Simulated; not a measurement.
## Random rock-salt alloy of NbC and TiC (64 atoms): cheaper and dearer calculations compared

Aim: see how far forces, energy and pressure of random rock-salt alloy of NbC and TiC (64 atoms) move when the settings change, and what each change costs. A setting counts as converged where the r.m.s. difference of forces stays under 1 % of the r.m.s. force.

Main program and level: unnamed code; Kohn-Sham DFT, PBE, PAW (set soft_2), plane waves.

### Step 1. The starting structure

The cell holds 64 atoms: 20 Nb, 32 C and 12 Ti. Its edges and angles: a = 8.834 Å, b = 8.834 Å, c = 8.834 Å, α = 90.0°, β = 90.0°, γ = 90.0°. It derives from NbC (rock-salt) and TiC, repeated 2×2×2. Rock-salt NbC, 2 x 2 x 2 conventional cells, 12 of 32 Nb sites given to Ti at random (x = 0.375), lattice by Vegard's rule (a = 4.417 Å); not relaxed, displaced by a Gaussian of 0.02 Å.

What the set-up can't give: The host structure and its lattice constant were typed by rule, without a check against the phase diagram.

### Step 2. Plane-wave single point

The first run fixes the reference, at a cutoff of 420 eV.

Contents of input.yaml:

```yaml
crystal:
  lattice:
    - [8.8336, 0.0, 0.0]
    - [0.0, 8.8336, 0.0]
    - [0.0, 0.0, 8.8336]
  atoms:
    - { symbol: Nb, position: [0.00199, 0.99924, 0.00135] }
    - { symbol: C, position: [0.25231, 0.00284, 0.999] }
    - { symbol: Nb, position: [0.99948, 0.25152, 0.2509] }
    - { symbol: C, position: [0.25247, 0.25115, 0.25301] }
    - { symbol: Nb, position: [0.24844, 0.00361, 0.24897] }
    - { symbol: C, position: [0.00267, 0.00276, 0.24676] }
    - { symbol: Nb, position: [0.24731, 0.2541, 0.99803] }
    - { symbol: C, position: [0.00019, 0.25347, 0.99863] }
    - { symbol: Nb, position: [0.99906, 0.99993, 0.49986] }
    - { symbol: C, position: [0.25243, 0.00218, 0.49772] }
    - { symbol: Nb, position: [0.99944, 0.2538, 0.75142] }
    - { symbol: C, position: [0.25123, 0.25203, 0.75189] }
    - { symbol: Ti, position: [0.25189, 0.99709, 0.75044] }
    - { symbol: C, position: [0.99955, 0.00443, 0.7492] }
    - { symbol: Nb, position: [0.25131, 0.25077, 0.49707] }
    - { symbol: C, position: [0.99953, 0.24403, 0.49992] }
    - { symbol: Nb, position: [0.00309, 0.50025, 0.99634] }
    - { symbol: C, position: [0.25133, 0.49901, 0.99666] }
    - { symbol: Nb, position: [0.99523, 0.7529, 0.24904] }
    - { symbol: C, position: [0.24918, 0.74921, 0.25142] }
    - { symbol: Nb, position: [0.25228, 0.50181, 0.249] }
    - { symbol: C, position: [0.00187, 0.50387, 0.25168] }
    - { symbol: Nb, position: [0.25088, 0.75171, 0.99921] }
    - { symbol: C, position: [0.00201, 0.74946, 0.99929] }
    - { symbol: Nb, position: [0.00416, 0.49871, 0.50005] }
    - { symbol: C, position: [0.2457, 0.49909, 0.49899] }
    - { symbol: Ti, position: [0.00393, 0.75317, 0.7473] }
    - { symbol: C, position: [0.24862, 0.75022, 0.7483] }
    - { symbol: Ti, position: [0.24831, 0.50049, 0.7483] }
    - { symbol: C, position: [0.00462, 0.50143, 0.74444] }
    - { symbol: Nb, position: [0.25009, 0.75053, 0.50082] }
    - { symbol: C, position: [0.99634, 0.75156, 0.50041] }
    - { symbol: Ti, position: [0.50318, 0.9972, 0.9997] }
    - { symbol: C, position: [0.75081, 0.99704, 0.99743] }
    - { symbol: Ti, position: [0.50092, 0.24539, 0.2496] }
    - { symbol: C, position: [0.74711, 0.24813, 0.25008] }
    - { symbol: Nb, position: [0.74714, 0.00106, 0.24906] }
    - { symbol: C, position: [0.49752, 0.00294, 0.24782] }
    - { symbol: Nb, position: [0.75158, 0.24957, 0.99908] }
    - { symbol: C, position: [0.49923, 0.24514, 0.0016] }
    - { symbol: Ti, position: [0.49969, 0.00136, 0.49722] }
    - { symbol: C, position: [0.74892, 0.0027, 0.50029] }
    - { symbol: Nb, position: [0.49856, 0.25025, 0.74978] }
    - { symbol: C, position: [0.74453, 0.25146, 0.75067] }
    - { symbol: Nb, position: [0.7516, 0.0007, 0.74797] }
    - { symbol: C, position: [0.50092, 0.9973, 0.75154] }
    - { symbol: Ti, position: [0.74943, 0.247, 0.50073] }
    - { symbol: C, position: [0.49981, 0.25285, 0.49832] }
    - { symbol: Nb, position: [0.50257, 0.50026, 0.00277] }
    - { symbol: C, position: [0.74798, 0.50167, 0.00037] }
    - { symbol: Ti, position: [0.50015, 0.74808, 0.2502] }
    - { symbol: C, position: [0.7504, 0.75164, 0.25296] }
    - { symbol: Ti, position: [0.75194, 0.49919, 0.25096] }
    - { symbol: C, position: [0.50393, 0.49547, 0.24802] }
    - { symbol: Ti, position: [0.75155, 0.74901, 0.00251] }
    - { symbol: C, position: [0.49746, 0.7464, 0.00221] }
    - { symbol: Nb, position: [0.49882, 0.50006, 0.49943] }
    - { symbol: C, position: [0.74934, 0.50038, 0.5042] }
    - { symbol: Ti, position: [0.4967, 0.74877, 0.75087] }
    - { symbol: C, position: [0.75345, 0.74982, 0.75156] }
    - { symbol: Ti, position: [0.75098, 0.49884, 0.75094] }
    - { symbol: C, position: [0.50068, 0.50038, 0.749] }
    - { symbol: Nb, position: [0.74997, 0.75794, 0.49974] }
    - { symbol: C, position: [0.50022, 0.74924, 0.50379] }
kpoints:
  mp_grid: { grid: [2, 2, 2] }
hamiltonian:
  xc: pbe
scf:
  occupations: { method: fermi_dirac, width: 0.025 }
output:
  forces: true
  stress: true
  populations: intrinsic
  dos:
    method: { smearing: { sigma: 0.08 } }
    de: 0.1
    projected: { site_lists: { C: [C], Nb: [Nb], Ti: [Ti] } }
  eigenvalues: true
  write_density: true
  write_potential: true
  volumetric_format: npy
```

On the command line:

```
dft run input.yaml --threads 4 --pin off --max-ram 8192MiB --backend cpu --events-out ev --progress --plain --runs-dir out
```

Numbers of over 12 decimals in the logs are rounded to 6 here.

What it wrote:

```text
Engine: dft, aarch64-unknown-linux-gnu
Pseudopotentials: kind: paw
Pseudopotential: Nb, paw, valence charge 13, recommended cutoff 420 eV (normal), Nb.paw
Pseudopotential: C, paw, valence charge 4, recommended cutoff 420 eV (normal), C.paw
Pseudopotential: Ti, paw, valence charge 12, recommended cutoff 420 eV (normal), Ti.paw
[... 5 lines on functional and potentials left out ...]
Crystal: 64 atoms, lattice volume = 689.308 Å³
Basis set: ecut = 420 eV, 13397 PW (Γ), exchange–correlation on 120×120×120 points (8 copies of the dense FFT grid, shifted against one another)
Bands: 330, of which v1, the nominal top of the filled ones, is band 266 counted from 1 (265 counted from 0)
Symmetry: 1 space group operations
Space group: P1 (ITA 1), of the structure as read, at distance tolerance 8.8e-5 Å
k-points: 8
[... 7 lines on functional and potentials left out ...]
Initial density: superposition of atomic densities (neutral atoms: chi_scale 0, normalization atom), corrected by the library's trained network
Initial wavefunctions: pseudopotential atomic-orbital guess
Functional: x = pbe(κ = 0.804, μ = 0.219515), c = pbe(β = 0.066725)
SCF iter   1: F=—  HF=-129112.188921 eV  |F-HF|=—  |Δ(HF+E_count)|=         —  Δρ=4.98e-3  dr2=7.81e-1  ethr=1.77e-3  ⟨swp⟩=5.0  Hψ=9430  notcnv=0  defer=121
preconditioner: auto → Kerker (q_TF=auto, 2.613 Å⁻¹)  [metal: Δε(μ)=0.002 eV  Ē_g=7.135 eV  σ=0.025 eV  W_gap=0.02  n_scr=202 (ndim 8)  ℏωp=23.5 eV  f_vac=0.000  D(μ)=35.46/eV (n_scr^D=340)]
SCF iter   2: F=—  HF=-129112.140415 eV  |F-HF|=—  |Δ(HF+E_count)|=   4.85e-2  Δρ=2.62e-3  dr2=2.86e-1  ethr=1.47e-4  ⟨swp⟩=1.0  Hψ=3040  notcnv=0  defer=349
SCF iter   3: F=—  HF=-129112.121827 eV  |F-HF|=—  |Δ(HF+E_count)|=   1.86e-2  Δρ=5.96e-4  dr2=6.78e-3  ethr=5.37e-5  ⟨swp⟩=2.0  Hψ=2505  notcnv=0  defer=376
SCF iter   4: F=—  HF=-129112.120801 eV  |F-HF|=—  |Δ(HF+E_count)|=   1.03e-3  Δρ=1.94e-4  dr2=9.58e-4  ethr=1.27e-6  ⟨swp⟩=2.0  Hψ=3240  notcnv=0  defer=376
SCF iter   5: F=—  HF=-129112.120695 eV  |F-HF|=—  |Δ(HF+E_count)|=   1.06e-4  Δρ=6.09e-5  dr2=4.50e-5  ethr=1.80e-7  ⟨swp⟩=2.0  Hψ=2900  notcnv=0  defer=376
SCF iter   6: F=—  HF=-129112.121738 eV  |F-HF|=—  |Δ(HF+E_count)|=   1.04e-3  Δρ=1.69e-5  dr2=2.72e-6  ethr=8.46e-9  ⟨swp⟩=2.1  Hψ=4344  notcnv=0  defer=376
SCF iter   7: F=—  HF=-129112.121738 eV  |F-HF|=—  |Δ(HF+E_count)|=   9.23e-9  Δρ=3.52e-6  dr2=1.63e-7  ethr=5.11e-10  ⟨swp⟩=2.0  Hψ=3100  notcnv=0  defer=376
SCF iter   8: F=-129112.121738 eV  HF=-129112.121738 eV  |F-HF|=8.53e-9  |Δ(HF+E_count)|=   1.33e-8  Δρ=9.53e-7  dr2=1.18e-8  ethr=1.88e-11  ⟨swp⟩=13.5  Hψ=15942  notcnv=0
SCF 1 converged in 8 iterations: F = -129112.121738 eV  dr2 = 1.18e-8
  greatest PAW one-centre occupation: 0.999 electrons in one spin orbital (limit 2), on the Ti atom at site 32 (counted from 0), in its partial waves of l = 0
SCF converged after 8 iterations
Free energy (F): -129112.121738 eV
Harris-Foulkes:  -129112.121738 eV  (|F-HF|=8.53e-9)
Internal energy: -129112.035137 eV  (E = F + TS)
E sigma→0 (E₀):  -129112.078438 eV
Entropy (-TS):   -0.086601 eV (-1.353 meV/atom)
Fermi energy:    17.521181 eV
--- Per-component energies (eV) ---
  E_band       = -1962.496074
  E_kinetic    = 14059.769998
  E_local      = -23369.079524  (includes V_loc(G=0)·N_el)
  E_nonlocal   = 3263.526706
  E_hartree    = 8074.705147
  E_xc         = -6278.484715
  E_vxc        = -7710.288273  (∫ρ·V_xc dr)
  E_paw        = -77171.667023  (= ΣΔE_a)
  E_vpaw       = -4355.833838  (= ΣTr[D̂ρ^β])
  E_aug_tail   = 0.001546  (compensation charges beyond the density's cutoff)
  E_ewald      = -47690.807272
  E_smearing   = -0.086601  (= −TS)
  E_closure    = -0.000000  (closes the sum)
  Σ components = -129112.121738   (vs F -129112.121738, Δ=0.00e0)
--- Forces (eV/Å), atoms counted from 1 ---
  atom   1  Nb    -0.28017460     0.33542955    -0.28786102
  atom   2  C      0.27914958    -0.36239740    -0.44785850
  atom   3  Nb    -0.17081778    -0.12729868    -0.49244254
  atom   4  C      0.26628769     0.01913282    -0.43264033
  atom   5  Nb     0.68580563    -0.27229175    -0.03454200
  atom   6  C     -0.51446658    -0.19809834     0.43663931
  atom   7  Nb     0.16126425    -0.66771567     0.44146273
  atom   8  C     -0.12996352    -0.29440710     0.14228873
  atom   9  Nb     0.39119279     0.33474596    -0.34231380
  atom  10  C      0.10773890    -0.26255367     0.61984240
  atom  11  Nb     0.08018241    -0.40499049    -0.15428258
  atom  12  C     -0.16355769    -0.17394940    -0.45831120
  atom  13  Ti     0.01240155     0.50717869    -0.01060618
  atom  14  C      0.62895075    -0.78497775     0.01888961
[...]
atom  63  Nb    -0.58282714    -1.18027450     0.43251216
  atom  64  C     -0.16244685     0.57905016    -0.39014294
  max |Σ_I F_I| component: 1.68e-5 eV/Å
--- Stress (GPa, compression-positive) ---
        4.296415      -0.142766      -0.002769
       -0.142766       4.274498       0.043610
       -0.002769       0.043610       4.336897
  P = ⅓ Tr σ = 4.3026 GPa (43.026 kbar)
--- Band table (eV; the first three rows and the last of 8) ---
  k-point 0: bands = ["-39.7095", "-39.7003", "-39.6911", "-39.6880", [... 314 levels ...], "20.0629", "20.0894", "20.0954", "20.1457", "20.1642", "20.2566", "20.2827", "20.3304", "20.3412", "20.3613", "20.3928", "20.4142"]
[...]
--- intrinsic populations: 64 sites ---
  site symbol       q [e]
     0     Nb     12.3587
     1      C      4.7139
     2     Nb     12.3718
[...]
63      C      4.7395
  spilling = 0.000000 (of n_electrons = 532.000000)
```

Run time: 99 s. Hardware: 4 threads of Arm Neoverse V1, shared host; peak memory 5 GiB; 6.5 min of CPU time.

Read from the output:

* free energy: -129112.1217 eV
* free energy per atom: -2017.3769 eV/atom
* SCF cycles: 8
* pressure: 4.303 GPa
* r.m.s. force component: 0.3669 eV/Å
* longest force: 1.386 eV/Å
* Fermi energy: 17.52 eV
* levels partly filled by over 2 per cent: 38

The r.m.s. force component of 0.37 eV/Å and the pressure of 4.3 GPa set the scale for the differences below.

### Step 3. Functional revPBE

This functional strengthens the gradient correction of exchange, which tends to weaken binding against PBE.

This step: Kohn-Sham DFT, revPBE, PAW (set soft_2), plane waves.

input.yaml, the sections that differ from step 2:

```yaml
hamiltonian:
  xc: revpbe
output:
  forces: true
  stress: true
  populations: true
  dos:
    method: { smearing: { sigma: 0.1 } }
    de: 0.1
    projected: { site_lists: { C: [C], Nb: [Nb], Ti: [Ti] } }
  eigenvalues: true
# crystal, kpoints, scf: as in step 2
```

What it wrote:

```text
[...]
Crystal: 64 atoms, lattice volume = 689.308 Å³
Basis set: ecut = 420 eV, 13397 PW (Γ), exchange–correlation on 120×120×120 points (8 copies of the dense FFT grid, shifted against one another)
Bands: 330, of which v1, the nominal top of the filled ones, is band 266 counted from 1 (265 counted from 0)
Symmetry: 1 space group operations
[...]
k-points: 8
[...]
SCF iter   1: F=—  HF=-129276.134914 eV  |F-HF|=—  |Δ(HF+E_count)|=         —  Δρ=5.76e-3  dr2=9.46e-1  ethr=1.77e-3  ⟨swp⟩=5.0  Hψ=9444  notcnv=0  defer=123
[...]
SCF iter   7: F=—  HF=-129276.058035 eV  |F-HF|=—  |Δ(HF+E_count)|=   7.64e-8  Δρ=3.85e-6  dr2=1.66e-7  ethr=5.61e-10  ⟨swp⟩=2.0  Hψ=3326  notcnv=0  defer=383
SCF iter   8: F=-129276.058035 eV  HF=-129276.058035 eV  |F-HF|=1.10e-8  |Δ(HF+E_count)|=   8.67e-9  Δρ=1.09e-6  dr2=1.47e-8  ethr=1.88e-11  ⟨swp⟩=9.2  Hψ=9739  notcnv=0
SCF 1 converged in 8 iterations: F = -129276.058035 eV  dr2 = 1.47e-8
[...]
SCF converged after 8 iterations
Free energy (F): -129276.058035 eV
[...]
Internal energy: -129275.970934 eV  (E = F + TS)
E sigma→0 (E₀):  -129276.014484 eV
Entropy (-TS):   -0.087101 eV (-1.361 meV/atom)
Fermi energy:    17.597116 eV
[...]
Σ components = -129276.058035   (vs F -129276.058035, Δ=0.00e0)
--- Forces (eV/Å), atoms counted from 1 ---
  atom   1  Nb    -0.28234018     0.34393758    -0.28166153
  atom   2  C      0.28239025    -0.36191467    -0.44863269
  atom   3  Nb    -0.16739271    -0.13076329    -0.50026996
  atom   4  C      0.26724227     0.02047784    -0.43574163
[...]
atom  64  C     -0.15985806     0.58224389    -0.39255118
  max |Σ_I F_I| component: 2.34e-5 eV/Å
--- Stress (GPa, compression-positive) ---
        7.272381      -0.143548      -0.001848
       -0.143548       7.259069       0.043948
       -0.001848       0.043948       7.313381
  P = ⅓ Tr σ = 7.2816 GPa (72.816 kbar)
--- Band table (eV; the first three rows and the last of 8) ---
[...]
--- Löwdin populations: 64 sites ---
  site symbol       q [e]
     0     Nb     12.3388
     1      C      4.6895
     2     Nb     12.3512
[...]
63      C      4.7154
  spilling = 0.002870 (of n_electrons = 532.000000)
```

Elapsed: 95 s, on 4 threads; peak memory 5 GiB.

Forces differ from the reference by 4.6 meV/Å r.m.s., 1.2 % of their size; the pressure by +3.0 GPa.

### Step 4. Functional PBEsol

PBEsol restores the gradient expansion of exchange for slowly varying densities and usually gives shorter bonds in solids than PBE.

This step: Kohn-Sham DFT, PBEsol, PAW (set soft_2), plane waves.

Edit input.yaml of step 3 so:

```diff
@@ -10,3 +10,3 @@
 hamiltonian:
-  xc: revpbe
+  xc: pbesol
 scf:
```

What it wrote:

```text
[...]
Crystal: 64 atoms, lattice volume = 689.308 Å³
Basis set: ecut = 420 eV, 13397 PW (Γ), exchange–correlation on 120×120×120 points (8 copies of the dense FFT grid, shifted against one another)
Bands: 330, of which v1, the nominal top of the filled ones, is band 266 counted from 1 (265 counted from 0)
Symmetry: 1 space group operations
[...]
k-points: 8
[...]
SCF iter   1: F=—  HF=-127535.499672 eV  |F-HF|=—  |Δ(HF+E_count)|=         —  Δρ=1.06e-2  dr2=1.57e0  ethr=1.77e-3  ⟨swp⟩=5.0  Hψ=9437  notcnv=0  defer=141
[...]
SCF iter   7: F=—  HF=-127535.249017 eV  |F-HF|=—  |Δ(HF+E_count)|=   3.25e-7  Δρ=3.68e-6  dr2=1.77e-7  ethr=6.51e-10  ⟨swp⟩=2.1  Hψ=3347  notcnv=0  defer=384
SCF iter   8: F=-127535.249017 eV  HF=-127535.249017 eV  |F-HF|=9.68e-9  |Δ(HF+E_count)|=   2.19e-8  Δρ=9.14e-7  dr2=1.20e-8  ethr=1.88e-11  ⟨swp⟩=9.0  Hψ=9706  notcnv=0
SCF 1 converged in 8 iterations: F = -127535.249017 eV  dr2 = 1.20e-8
[...]
SCF converged after 8 iterations
Free energy (F): -127535.249017 eV
[...]
Internal energy: -127535.164779 eV  (E = F + TS)
E sigma→0 (E₀):  -127535.206898 eV
Entropy (-TS):   -0.084237 eV (-1.316 meV/atom)
Fermi energy:    17.394940 eV
[...]
Σ components = -127535.249017   (vs F -127535.249017, Δ=0.00e0)
--- Forces (eV/Å), atoms counted from 1 ---
  atom   1  Nb    -0.27317930     0.34883503    -0.27055593
  atom   2  C      0.25898017    -0.36337043    -0.42938067
  atom   3  Nb    -0.15362519    -0.13769108    -0.49695021
  atom   4  C      0.25388849     0.01412520    -0.42598581
[...]
atom  64  C     -0.16548218     0.55773959    -0.38479034
  max |Σ_I F_I| component: 1.79e-5 eV/Å
--- Stress (GPa, compression-positive) ---
       -2.918658      -0.142913      -0.002996
       -0.142913      -2.944268       0.042178
       -0.002996       0.042178      -2.868432
  P = ⅓ Tr σ = -2.9105 GPa (-29.105 kbar)
--- Band table (eV; the first three rows and the last of 8) ---
[...]
--- Löwdin populations: 64 sites ---
  site symbol       q [e]
     0     Nb     12.3578
     1      C      4.6671
     2     Nb     12.3698
[...]
63      C      4.6919
  spilling = 0.002966 (of n_electrons = 532.000000)
```

It took 90 s on 4 threads; peak memory 5 GiB.

Forces differ from the reference by 12 meV/Å r.m.s., 3.2 % of their size; the pressure by -7.2 GPa.

### Step 5. K-mesh 3×3×3

Large cells are often run on few k-points; this run checks whether the reference had enough.

This step: Kohn-Sham DFT, PBE, PAW (set soft_2), plane waves.

Edit input.yaml of step 4 so:

```diff
@@ -8,5 +8,5 @@
 kpoints:
-  mp_grid: { grid: [2, 2, 2] }
+  mp_grid: { grid: [3, 3, 3] }
 hamiltonian:
-  xc: pbesol
+  xc: pbe
 scf:
```

What it wrote:

```text
[...]
Crystal: 64 atoms, lattice volume = 689.308 Å³
Basis set: ecut = 420 eV, 13397 PW (Γ), exchange–correlation on 120×120×120 points (8 copies of the dense FFT grid, shifted against one another)
Bands: 330, of which v1, the nominal top of the filled ones, is band 266 counted from 1 (265 counted from 0)
Symmetry: 1 space group operations
[...]
k-points: 14 of 27 (time reversal used)
[...]
SCF iter   1: F=—  HF=-129114.896148 eV  |F-HF|=—  |Δ(HF+E_count)|=         —  Δρ=3.55e-3  dr2=2.84e-1  ethr=1.77e-3  ⟨swp⟩=5.0  Hψ=16448  notcnv=0  defer=202
[...]
SCF iter   7: F=—  HF=-129114.854017 eV  |F-HF|=—  |Δ(HF+E_count)|=   1.32e-7  Δρ=4.53e-6  dr2=2.17e-7  ethr=7.04e-10  ⟨swp⟩=2.0  Hψ=5944  notcnv=0  defer=606
SCF iter   8: F=-129114.854017 eV  HF=-129114.854017 eV  |F-HF|=1.14e-8  |Δ(HF+E_count)|=   2.09e-8  Δρ=1.07e-6  dr2=1.55e-8  ethr=1.88e-11  ⟨swp⟩=9.5  Hψ=16603  notcnv=0
SCF 1 converged in 8 iterations: F = -129114.854017 eV  dr2 = 1.55e-8
[...]
SCF converged after 8 iterations
Free energy (F): -129114.854017 eV
[...]
Internal energy: -129114.832449 eV  (E = F + TS)
E sigma→0 (E₀):  -129114.843233 eV
Entropy (-TS):   -0.021568 eV (-0.337 meV/atom)
Fermi energy:    17.626249 eV
[...]
Σ components = -129114.854017   (vs F -129114.854017, Δ=0.00e0)
--- Forces (eV/Å), atoms counted from 1 ---
  atom   1  Nb    -0.31753349     0.00194708    -0.74368962
  atom   2  C      0.26303934    -0.33250092    -0.48635210
  atom   3  Nb    -0.33205046     0.11764074    -0.18157836
  atom   4  C      0.12516274     0.10360415    -0.56589745
[...]
atom  64  C     -0.05623481     0.63052809    -0.42311295
  max |Σ_I F_I| component: 8.96e-6 eV/Å
--- Stress (GPa, compression-positive) ---
        3.763362      -0.037146       0.006761
       -0.037146       3.891946       0.029853
        0.006761       0.029853       3.689277
  P = ⅓ Tr σ = 3.7815 GPa (37.815 kbar)
--- Band table (eV; the first three rows and the last of 14) ---
[...]
--- Löwdin populations: 64 sites ---
  site symbol       q [e]
     0     Nb     12.3270
     1      C      4.6915
     2     Nb     12.3351
[...]
63      C      4.7212
  spilling = 0.002864 (of n_electrons = 532.000000)
```

Elapsed: 4.7 min, on 4 threads; peak memory 5.3 GiB; 18 min of CPU time.

Forces differ from the reference by 144 meV/Å r.m.s., 39 % of their size, far over a tolerance of 1 %; the energy by -43 meV/atom and the pressure by -0.52 GPa. It took 4.7 min and 8 cycles; the reference's time can't be set against it, since the two runs asked for unlike analyses. This is the tighter run, so the reference isn't converged in this setting (nor is this run shown to be).

(Part 1 of 3 ends here.)

[Logs are printed without paths, hosts, clocks, repeated set-up lines and the standing remarks that a program may print on its own settings, such as how far it seeks lower states.]

[Hosts, paths, dates, database ids (printed as entryN), source tags and the programs' standing remarks are cut or masked in the printed files.]
